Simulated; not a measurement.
# Ab initio melt-quench of B22.5Ba6.7O60.7Si10.1 (178 atoms), part 6 of 6

Aim: cool B22.5Ba6.7O60.7Si10.1 (178 atoms) from the melt with forces from DFT, and see what structure freezes in.

Kohn-Sham DFT, PBE, PAW (set soft_2), plane waves.

The cell: 40 B, 12 Ba, 108 O and 18 Si. Only the Γ point is sampled, in a cell whose shortest periodic width is 13 Å. No spin–orbit coupling is included.

So far, density (g/cm³): step 5 (distances and neighbours late in the run) 3.35; step 8 (structure statistics late in the run) 3.35; step 10 (distances and neighbours after relaxation) 3.03.

## 12. Functional HSE06 (continued)

Level of this step: Kohn-Sham DFT, HSE06, PAW (set soft_2), plane waves.

Löwdin charges by element and coordination (they lack the spilled electrons, 0.061 e an atom on average):

```csv
element,coordination,atoms,mean charge (e),spread,least,most
B,all,40,0.658,0.045,0.577,0.729
B,2,1,0.619,0,0.619,0.619
B,3,30,0.666,0.0478,0.577,0.729
B,4,9,0.633,0.0191,0.599,0.663
Ba,all,12,1.87,0.0131,1.85,1.89
Ba,6,4,1.87,0.0081,1.86,1.88
Ba,7,6,1.87,0.012,1.85,1.89
Ba,8,1,1.89,0,1.89,1.89
Ba,9,1,1.85,0,1.85,1.85
O,all,108,-0.648,0.149,-1.06,-0.347
O,2,48,-0.606,0.139,-1.05,-0.402
O,3,52,-0.664,0.133,-1.04,-0.347
O,4,7,-0.82,0.182,-1.06,-0.552
O,5,1,-0.618,0,-0.618,-0.618
Si,all,18,1.78,0.0505,1.63,1.85
Si,4,16,1.78,0.0531,1.63,1.85
Si,5,2,1.76,0.0042,1.76,1.76
```

Density of states as counts of states in windows of 1 eV (from the Fermi level), total and some projections:

```
from (eV)  to (eV)  total    O p   B p
      -14      -13   31.6   12.6   0.9
      -13      -12   30.3   20.8   2.1
      -12      -11   35.6   24.8   3.9
      -11      -10   49.1   34.9   7.5
      -10       -9   48.2   34.8   7.7
       -9       -8   52.7   39.3   7.0
       -8       -7   70.5   56.5   6.0
       -7       -6   98.8   86.8   4.5
       -6       -5  110.7  102.8   2.3
       -5       -4  100.3   95.2   1.2
       -4       -3   30.9   29.4   0.4
       -3       -2    2.0    1.9   0.0
       -2        2    0.0    0.0   0.0
        2        3    2.0    0.0   0.0
        3        4   27.9    1.7   4.5
        4        5   65.9    5.6  17.1
```

The curve was stored every 0.10 eV, coarse against its broadening of 0.08 eV, so these counts are rough.

Between -26 and -14 eV lie 273 more states.

Not all projections were asked for or kept, so they needn't add up to the total.

The levels nearest the highest filled one (over half full), pooled over k-points and spins:

| level less the highest filled one (eV) | occupation |
| --- | --- |
| -0.891 | 2 |
| -0.872 | 2 |
| -0.745 | 2 |
| -0.709 | 2 |
| -0.605 | 2 |
| 0 | 2 |
| 5.41 | 0 |
| 6.06 | 0 |
| 6.16 | 0 |
| 6.21 | 0 |
| 6.25 | 0 |
| 6.32 | 0 |

## 13. Outcome

```yaml
mean_temperature_second_half_liquid_at_2100_k: 2237 K
temperature_swing_second_half_liquid_at_2100_k: 99.16 K
mean_pressure_second_half_liquid_at_2100_k: 7.319 GPa
slope_of_the_conserved_energy_against_time_by_least_squares_liquid_at_2100_k: -3.235 meV/atom/ps
mean_temperature_second_half_held_at_300_k: 300.7 K
temperature_swing_second_half_held_at_300_k: 15.26 K
slope_of_the_conserved_energy_against_time_by_least_squares_held_at_300_k: -0.0408 meV/atom/ps
energy_change_in_the_relaxation_cell_and_atoms_relaxed: -62.13 meV/atom
r_m_s_displacement_cell_and_atoms_relaxed: 0.329 Å
largest_displacement_cell_and_atoms_relaxed: 1.17 Å
free_energy_per_atom: -845.7725 eV/atom
density: 3.035 g/cm³
pressure: 0.01021 GPa
r_m_s_force_component: 0.0076 eV/Å
spacing_of_highest_filled_and_lowest_empty_level: 3.811 eV
wall_time_of_the_8_dft_runs: 27 min
```

In words: Melting at 2800 K: by the end of the lags followed (0.22 ps), the least mobile element has a mean square displacement of 1.3 Å², too little over such short lags to show that the memory of the start is lost. Melting at 2800 K: the mean temperature of 3521 K lies well off the 2800 K of the input, so the thermostat hasn't yet brought the run to equilibrium. Liquid at 2100 K: by the end of the lags followed (0.22 ps), the least mobile element has a mean square displacement of 0.73 Å², too little over such short lags to show that the memory of the start is lost. Liquid at 2100 K: the potential energy still drifts by -56 meV/atom between the last two quarters, so the cell isn't at equilibrium and its averages are those of a relaxing fluid. Liquid at 2100 K: 79 % of the oxygens bridge two formers (Si and B) and 18 % are non-bridging; 4 % join three. Quench from 2100 to 300 K: the potential energy falls by 286 meV/atom from the first block (2095 K) to the last (499 K); harmonic vibrations alone would give 206 meV/atom, and the rest comes from structural change and anharmonicity.

Held at 300 K: counting bonds as in the table, 75 % of B atoms have 3, 33 % of Ba atoms have 8, 50 % of O atoms have 3 and 89 % of Si atoms have 4 bonded neighbours. Held at 300 K: 85 % of the oxygens bridge two formers (Si and B) and 14 % are non-bridging; 1 % join three. Cell and atoms relaxed: the relaxation changed the energy by -62.1 meV/atom, and atoms moved by 0.33 Å r.m.s., 1.2 Å at most. Cell and atoms relaxed: with the cutoffs above, 75 % of B atoms have 3, 50 % of Ba atoms have 7, 48 % of O atoms have 3 and 89 % of Si atoms have 4 bonded neighbours. Cell and atoms relaxed: 85 % of the oxygens bridge two formers (Si and B) and 14 % are non-bridging; 1 % join three. Between filled and empty levels lie 3.81 eV (at Γ alone); a semilocal functional tends to put such gaps too low. In a disordered cell it changes from sample to sample, and tail or defect levels can set it. HSE06 at the same geometry puts the gap at 5.41 eV, a change of +1.60 eV.

What to keep in mind: The cell was cooled in DFT dynamics at 1304 K/ps, far faster than any laboratory quench, so it likely holds more defects and strain than a real glass. At the set density the liquid holds a mean pressure of 7.3 GPa, so this isn't the functional's own density for the liquid at that temperature.

Calculation beside experiment:

```
                    quantity    measured   this cell  difference                        method of the measurement
              density, glass  3.35 g/cm³  3.03 g/cm³      -9.4 %  measured density (Glaze, Young and Finn method)
nearest Si–O distance, glass       1.6 Å      1.65 Å      +3.4 %                           X-ray diffraction, RDF
nearest Ba–O distance, glass       2.8 Å      2.81 Å      +0.4 %                           X-ray diffraction, RDF
 number of O about Si, glass         4.3        4.11      -4.4 %                 X-ray diffraction, RDF peak area
```

The cell differs from the measured distances by up to 3.4 %, neighbour counts by up to 4.4 % and density by up to 9.4 %. Distances of this cell are positions of the first main peak of g(r), or bond means where the peak is narrow; means over all bonds within a cutoff lie farther out for broad shells. The structures come from short DFT dynamics in a small cell, at a density set beforehand until any relaxation of the cell. Our coordination numbers hang on a cutoff, and experiments count neighbours in their own ways.

Measured cost of the runs behind these results (Ba6Si9B20O54, 178 atoms, k-mesh 1×1×1, cutoff 420 eV), all on 1 × NVIDIA GB200 (shared by up to 2 runs) with 32 threads of Arm Neoverse V2, shared host:

| run | level | wall time |
| --- | --- | --- |
| cell relaxation | PBE | 52 s |
| SCF and DOS | PBE | 3.1 s |
| SCF and DOS | HSE06 | 35 s |

[Logs are printed without paths, hosts, clocks, repeated set-up lines and the standing remarks that a program may print on its own settings, such as how far it seeks lower states.]

[Hosts, paths, dates, database ids (printed as entryN), source tags and the programs' standing remarks are cut or masked in the printed files.]
